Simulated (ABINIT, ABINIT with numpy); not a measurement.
# CsH (invented, zincblende type): electron–phonon self-energy of the band edges in ABINIT, part 2 of 3

How far do phonons shift the band edges of CsH (invented, zincblende type), and how fast does the sum over wavevectors converge?

ABINIT 10.8.3; DFT PBEsol, scalar-relativistic, plane waves, PseudoDojo norm-conserving pseudopotentials.

So far. Step 4 (Linear response on the coarse mesh): The ε∞ is isotropic, 2.64. Step 7 (The electron–phonon self-energy, k-mesh 8×8×8, fine …): On the mass shell the zero-point shift moves by +86 meV from the mesh before. The relaxed cell has a = 6.849 Å (conventional setting).

**8. The electron–phonon self-energy, k-mesh 16×16×16, fine mesh 16×16×16**

A denser mesh for the sum, with the potentials interpolated from the coarse one.

The input, eph_q16.abi:

```
# electron-phonon self-energy
optdriver 7
eph_task 4
getddb_filepath "merged_DDB"
getdvdb_filepath "merged_DVDB"
getwfk_filepath "nscf16_15o_WFK"
getpot_filepath "gso_POT"
ddb_ngqpt 4 4 4
eph_ngqpt_fine 16 16 16
eph_stern 1
eph_intmeth 1
zcut 0.01 eV
tmesh 0.0 100.0 9
gw_qprange 0
symsigma 1
eph_frohl_ntheta 12
nfreqsp 241
freqspmax 2.4 eV
prtphdos 0
mixprec 1
boxcutmin 1.1
tolwfr 1.0d-14

# basis, mesh and filling
ecut 36.0
ngkpt 16 16 16
nshiftk 1
shiftk 0.0 0.0 0.0
istwfk *1
occopt 1
nband 15
nstep 100
diemac 9.0
prtebands 0
prtgsr 0

# cell and atoms
acell 9.152497127 9.152497127 9.152497127
rprim 
    -0.7071067812 0.0 0.7071067812
    0.0 0.7071067812 0.7071067812
    -0.7071067812 0.7071067812 0.0
ntypat 2
znucl 55 1
natom 2
typat 1 2
xred 
    0.0 0.0 0.0
    0.25 0.25 0.25
pp_dirpath "./pseudo"
pseudos "Cs.upf, H.upf"
```

Run with:

```sh
$ OMP_NUM_THREADS=1 mpirun -n 4 abinit eph_q16.abi > eph_q16.log
```

The program printed:

```text
- input  file    -> eph_q16.abi
- output file    -> eph_q16.abo
- root for input  files -> eph_q16i
- root for output files -> eph_q16o

 Symmetries : space group F-4 3 m (#216); Bravais cF (face-center cubic)
================================================================================
 Values of the parameters that define the memory need of the present run
     intxc =       0    ionmov =       0      iscf =       7    lmnmax =       8
     lnmax =       8     mgfft =      30  mpssoang =       4    mqgrid =    3001
[...]
tolwfr      1.00000000E-14
            tmesh      0.00000000E+00  1.00000000E+02  9.00000000E+00
            typat      1  2
           xangst      0.0000000000E+00  0.0000000000E+00  0.0000000000E+00
[...]
xcart      0.0000000000E+00  0.0000000000E+00  0.0000000000E+00
                      -3.2358963917E+00  3.2358963917E+00  3.2358963917E+00
             xred      0.0000000000E+00  0.0000000000E+00  0.0000000000E+00
                       2.5000000000E-01  2.5000000000E-01  2.5000000000E-01
             zcut      3.67493222E-04 Hartree
            znucl       55.00000    1.00000

================================================================================
```

Wall time 3.3 min (4 MPI ranks of Arm Neoverse V1, shared host); peak memory 0.3 GiB; 13 min of CPU time.

Bands 1 to 5 are filled; E_QP and Z are left blank where the level sits near a pole and the linearised equation fails. Self energy, by row:

```
T (K)     k1   k2    k3  band  E_KS (eV)  E_QP (eV)  E_QP - E_KS (eV)  Re Sigma(E_KS) (eV)  Im Sigma(E_KS) (eV)      Z  Fan-Migdal (eV)  Debye-Waller (eV)
    0  -0.25  0.5  0.25     5      0.612          -                 -                0.284               -0.017      -           -2.138              2.422
    0  -0.25  0.5  0.25     6      4.042          -                 -                -0.08                -0.15      -             -0.1               0.02
  300  -0.25  0.5  0.25     5      0.612          -                 -                0.398               -0.076      -           -9.078              9.476
  300  -0.25  0.5  0.25     6      4.042          -                 -                 0.01               -0.242      -           -0.816              0.826
  600  -0.25  0.5  0.25     5      0.612          -                 -                0.539               -0.204      -           -17.21              17.75
  600  -0.25  0.5  0.25     6      4.042          -                 -                0.104                 -0.4      -           -1.558              1.661
    0    0.5  0.5     0     5      0.554          -                 -                0.385               -0.045      -           -1.973              2.358
    0    0.5  0.5     0     6      3.335      3.226            -0.109               -0.173               -0.006  0.632           -0.166             -0.006
  300    0.5  0.5     0     5      0.554          -                 -                0.455               -0.196      -           -8.507              8.962
  300    0.5  0.5     0     6      3.335          -                 -               -0.188               -0.022      -           -0.486              0.298
  600    0.5  0.5     0     5      0.554          -                 -                0.561               -0.403      -           -16.18              16.74
  600    0.5  0.5     0     6      3.335      3.209            -0.125               -0.231               -0.077  0.542           -0.839              0.608
```

Non-adiabatic Allen-Heine-Cardona theory, fixed cell. Shift of the fundamental gap, on the mass shell against temperature:

```
temperature (K)  shift of the fundamental gap, on the mass shell (meV)
              0                                                   -457
            100                                                   -492
            200                                                   -535
            300                                                   -586
            400                                                   -644
            500                                                   -706
            600                                                   -770
            700                                                   -837
            800                                                   -904
```

On the mass shell the zero-point shift moves by +6 meV from the mesh before.

**9. Self-energy on 16×16×16, no Fröhlich term, k-mesh 16×16×16, fine mesh 16×16×16**

eph_q16-nofrohl.abi, as its differences from eph_q16.abi of step 8:

```diff
@@ -15,3 +15,3 @@
 symsigma 1
-eph_frohl_ntheta 12
+eph_frohl_ntheta 0
 nfreqsp 241
```

Run with:

```sh
$ OMP_NUM_THREADS=1 mpirun -n 4 abinit eph_q16-nofrohl.abi > eph_q16-nofrohl.log
```

The program printed:

```text
- input  file    -> eph_q16-nofrohl.abi
- output file    -> eph_q16-nofrohl.abo
- root for input  files -> eph_q16-nofrohli
- root for output files -> eph_q16-nofrohlo

 Symmetries : space group F-4 3 m (#216); Bravais cF (face-center cubic)
================================================================================
 Values of the parameters that define the memory need of the present run
     intxc =       0    ionmov =       0      iscf =       7    lmnmax =       8
     lnmax =       8     mgfft =      30  mpssoang =       4    mqgrid =    3001
[...]
tolwfr      1.00000000E-14
            tmesh      0.00000000E+00  1.00000000E+02  9.00000000E+00
            typat      1  2
           xangst      0.0000000000E+00  0.0000000000E+00  0.0000000000E+00
[...]
xcart      0.0000000000E+00  0.0000000000E+00  0.0000000000E+00
                      -3.2358963917E+00  3.2358963917E+00  3.2358963917E+00
             xred      0.0000000000E+00  0.0000000000E+00  0.0000000000E+00
                       2.5000000000E-01  2.5000000000E-01  2.5000000000E-01
             zcut      3.67493222E-04 Hartree
            znucl       55.00000    1.00000

================================================================================
```

It took 3.2 min on 4 MPI ranks; peak memory 0.3 GiB; 13 min of CPU time.

This step gave:

| Item | Value |
| --- | --- |
| zero-point shift, linearised | -168 meV |
| zero-point shift on the mass shell | -362 meV |
| valence shift | 237 meV, on the mass shell, 0 K |
| conduction shift | -125 meV, on the mass shell, 0 K |
| gap shift at 300 K | -490 meV |

Bands 1 to 5 are filled; E_QP and Z are left blank where the level sits near a pole and the linearised equation fails. Self energy, by row:

```
T (K)     k1   k2    k3  band  E_KS (eV)  E_QP (eV)  E_QP - E_KS (eV)  Re Sigma(E_KS) (eV)  Im Sigma(E_KS) (eV)      Z  Fan-Migdal (eV)  Debye-Waller (eV)
    0  -0.25  0.5  0.25     5      0.612          -                 -                0.237               -0.017      -           -2.186              2.422
    0  -0.25  0.5  0.25     6      4.042          -                 -               -0.032                -0.15      -           -0.052               0.02
  300  -0.25  0.5  0.25     5      0.612          -                 -                 0.35               -0.076      -           -9.126              9.476
  300  -0.25  0.5  0.25     6      4.042          -                 -                0.058               -0.242      -           -0.768              0.826
  600  -0.25  0.5  0.25     5      0.612          -                 -                0.491               -0.204      -           -17.25              17.75
  600  -0.25  0.5  0.25     6      4.042          -                 -                0.151                 -0.4      -            -1.51              1.661
    0    0.5  0.5     0     5      0.554          -                 -                0.337               -0.045      -           -2.021              2.358
    0    0.5  0.5     0     6      3.335      3.256            -0.079               -0.125               -0.006  0.632           -0.118             -0.006
  300    0.5  0.5     0     5      0.554          -                 -                0.407               -0.196      -           -8.555              8.962
  300    0.5  0.5     0     6      3.335          -                 -                -0.14               -0.022      -           -0.438              0.298
  600    0.5  0.5     0     5      0.554          -                 -                0.513               -0.403      -           -16.23              16.74
  600    0.5  0.5     0     6      3.335      3.235              -0.1               -0.184               -0.077  0.542           -0.791              0.608
```

Non-adiabatic Allen-Heine-Cardona theory, fixed cell. The shift of the fundamental gap, on the mass shell by temperature:

```
temperature (K)  shift of the fundamental gap, on the mass shell (meV)
              0                                                   -362
            100                                                   -396
            200                                                   -439
            300                                                   -490
            400                                                   -548
            500                                                   -610
            600                                                   -675
            700                                                   -741
            800                                                   -809
```

This run: without the analytic Froehlich term at the zone centre.

The two runs compared:

```
                                      quantity  this run  reference run on the same mesh  difference
      zero-point shift on the mass shell (meV)      -362                            -457          95
   valence shift (meV, on the mass shell, 0 K)       237                             284         -47
conduction shift (meV, on the mass shell, 0 K)      -125                            -173          48
                      gap shift at 300 K (meV)      -490                            -586          96
```

The two runs differ clearly in the conduction shift: -125 meV, on the mass shell, 0 K against -173 meV, on the mass shell, 0 K.

**10. Convergence with the mesh**

This step: DFT PBEsol, scalar-relativistic, plane waves, PseudoDojo norm-conserving pseudopotentials (ABINIT with numpy post-processing).

Hardware: a CPU of Arm Neoverse V1, shared host.

Fundamental gap on each mesh; potentials interpolated from the coarse mesh. Series, by row:

```
mesh of the sum  Kohn-Sham gap (eV)  zero-point shift, linearised quasiparticle equation (meV)  zero-point shift on the mass shell (meV)  the same without the Froehlich term at the zone centre (meV)  shift at 300 K on the mass shell (meV)  CPU time with the phonons (s)
          4x4x4               2.723                                                       -417                                      -549                                                          -164                                    -565                           2778
          8x8x8               2.723                                                       -277                                      -463                                                          -272                                    -512                           3049
       16x16x16               2.723                                                       -216                                      -457                                                          -362                                    -586                           4508
```

**11. Self-energy on 4×4×4, no Sternheimer term, sternheimer 0**

In this try the input is made faulty on purpose, to show what that does.

This step: DFT PBEsol, scalar-relativistic, plane waves, PseudoDojo norm-conserving pseudopotentials (ABINIT 10.8.3).

eph_q4-nostern.abi, as its differences from eph_q16-nofrohl.abi of step 9:

```diff
@@ -5,7 +5,7 @@
 getdvdb_filepath "merged_DVDB"
-getwfk_filepath "nscf16_15o_WFK"
+getwfk_filepath "nscf4_15o_WFK"
 getpot_filepath "gso_POT"
 ddb_ngqpt 4 4 4
-eph_ngqpt_fine 16 16 16
-eph_stern 1
+eph_ngqpt_fine 4 4 4
+eph_stern 0
 eph_intmeth 1
@@ -15,3 +15,3 @@
 symsigma 1
-eph_frohl_ntheta 0
+eph_frohl_ntheta 12
 nfreqsp 241
@@ -25,3 +25,3 @@
 ecut 36.0
-ngkpt 16 16 16
+ngkpt 4 4 4
 nshiftk 1
```

Run with:

```sh
$ OMP_NUM_THREADS=1 mpirun -n 4 abinit eph_q4-nostern.abi > eph_q4-nostern.log
```

The program printed:

```text
- input  file    -> eph_q4-nostern.abi
- output file    -> eph_q4-nostern.abo
- root for input  files -> eph_q4-nosterni
- root for output files -> eph_q4-nosterno

 Symmetries : space group F-4 3 m (#216); Bravais cF (face-center cubic)
================================================================================
 Values of the parameters that define the memory need of the present run
     intxc =       0    ionmov =       0      iscf =       7    lmnmax =       8
     lnmax =       8     mgfft =      30  mpssoang =       4    mqgrid =    3001
[...]
tolwfr      1.00000000E-14
            tmesh      0.00000000E+00  1.00000000E+02  9.00000000E+00
            typat      1  2
           xangst      0.0000000000E+00  0.0000000000E+00  0.0000000000E+00
[...]
xcart      0.0000000000E+00  0.0000000000E+00  0.0000000000E+00
                      -3.2358963917E+00  3.2358963917E+00  3.2358963917E+00
             xred      0.0000000000E+00  0.0000000000E+00  0.0000000000E+00
                       2.5000000000E-01  2.5000000000E-01  2.5000000000E-01
             zcut      3.67493222E-04 Hartree
            znucl       55.00000    1.00000

================================================================================
```

Elapsed: 3.9 s, on 4 MPI ranks; peak memory 0.09 GiB.

Numbers from this step:

```
zero-point shift, linearised       : -456 meV
zero-point shift on the mass shell : -607 meV
valence shift                      : 362 meV, on the mass shell, 0 K
conduction shift                   : -245 meV, on the mass shell, 0 K
Z of the valence top               : 0.654
Z of the conduction bottom         : 0.895
gap shift at 300 K                 : -692 meV
```

Bands 1 to 5 are filled; E_QP and Z are left blank where the level sits near a pole and the linearised equation fails. Self energy, by row:

```
T (K)     k1   k2    k3  band  E_KS (eV)  E_QP (eV)  E_QP - E_KS (eV)  Re Sigma(E_KS) (eV)  Im Sigma(E_KS) (eV)      Z  Fan-Migdal (eV)  Debye-Waller (eV)
    0  -0.25  0.5  0.25     5      0.612      0.849             0.237                0.362               -0.006  0.654            0.064              0.298
    0  -0.25  0.5  0.25     6      4.042          -                 -                0.053               -0.106      -            0.109             -0.056
  300  -0.25  0.5  0.25     5      0.612       0.85             0.238                0.447               -0.015  0.532           -0.572              1.019
  300  -0.25  0.5  0.25     6      4.042          -                 -                0.141               -0.197      -            0.658             -0.516
  600  -0.25  0.5  0.25     5      0.612          -                 -                0.614               -0.036      -           -1.276              1.891
  600  -0.25  0.5  0.25     6      4.042          -                 -                0.293               -0.337      -            1.308             -1.015
    0    0.5  0.5     0     5      0.554          -                 -                0.472               -0.047      -            0.179              0.293
    0    0.5  0.5     0     6      3.335      3.116            -0.219               -0.245               -0.001  0.895           -0.168             -0.076
  300    0.5  0.5     0     5      0.554          -                 -                0.566               -0.098      -           -0.329              0.894
  300    0.5  0.5     0     6      3.335      3.145             -0.19               -0.245               -0.003  0.772            0.574             -0.819
  600    0.5  0.5     0     5      0.554          -                 -                0.676               -0.322      -           -0.965              1.641
  600    0.5  0.5     0     6      3.335       3.16            -0.174               -0.268               -0.005   0.65            1.351             -1.619
```

Non-adiabatic Allen-Heine-Cardona theory, fixed cell. Shift of the fundamental gap, on the mass shell against temperature:

```
temperature (K)  shift of the fundamental gap, on the mass shell (meV)
              0                                                   -607
            100                                                   -621
            200                                                   -648
            300                                                   -692
            400                                                   -749
            500                                                   -813
            600                                                   -882
            700                                                   -955
            800                                                  -1029
```

This run: no Sternheimer term with few empty bands.

The setting is unsound, so these numbers are not to be trusted.

Side by side:

```
                                      quantity  this run  reference run on the same mesh  difference
      zero-point shift on the mass shell (meV)      -607                            -549         -58
   valence shift (meV, on the mass shell, 0 K)       362                             310          52
conduction shift (meV, on the mass shell, 0 K)      -245                            -239          -6
                      gap shift at 300 K (meV)      -692                            -565        -127
```

One result that differs is the gap shift at 300 K, -692 meV against -565 meV.

(Continued in part 3 of 3.)

[Launcher and loader lines and one remark on files are left out of these logs.]

[Logs are printed without paths, hosts, clocks, repeated set-up lines and the standing remarks that a program may print on its own settings, such as how far it seeks lower states.]

[Hosts, paths, dates, database ids (printed as entryN), source tags and the programs' standing remarks are cut or masked in the printed files.]
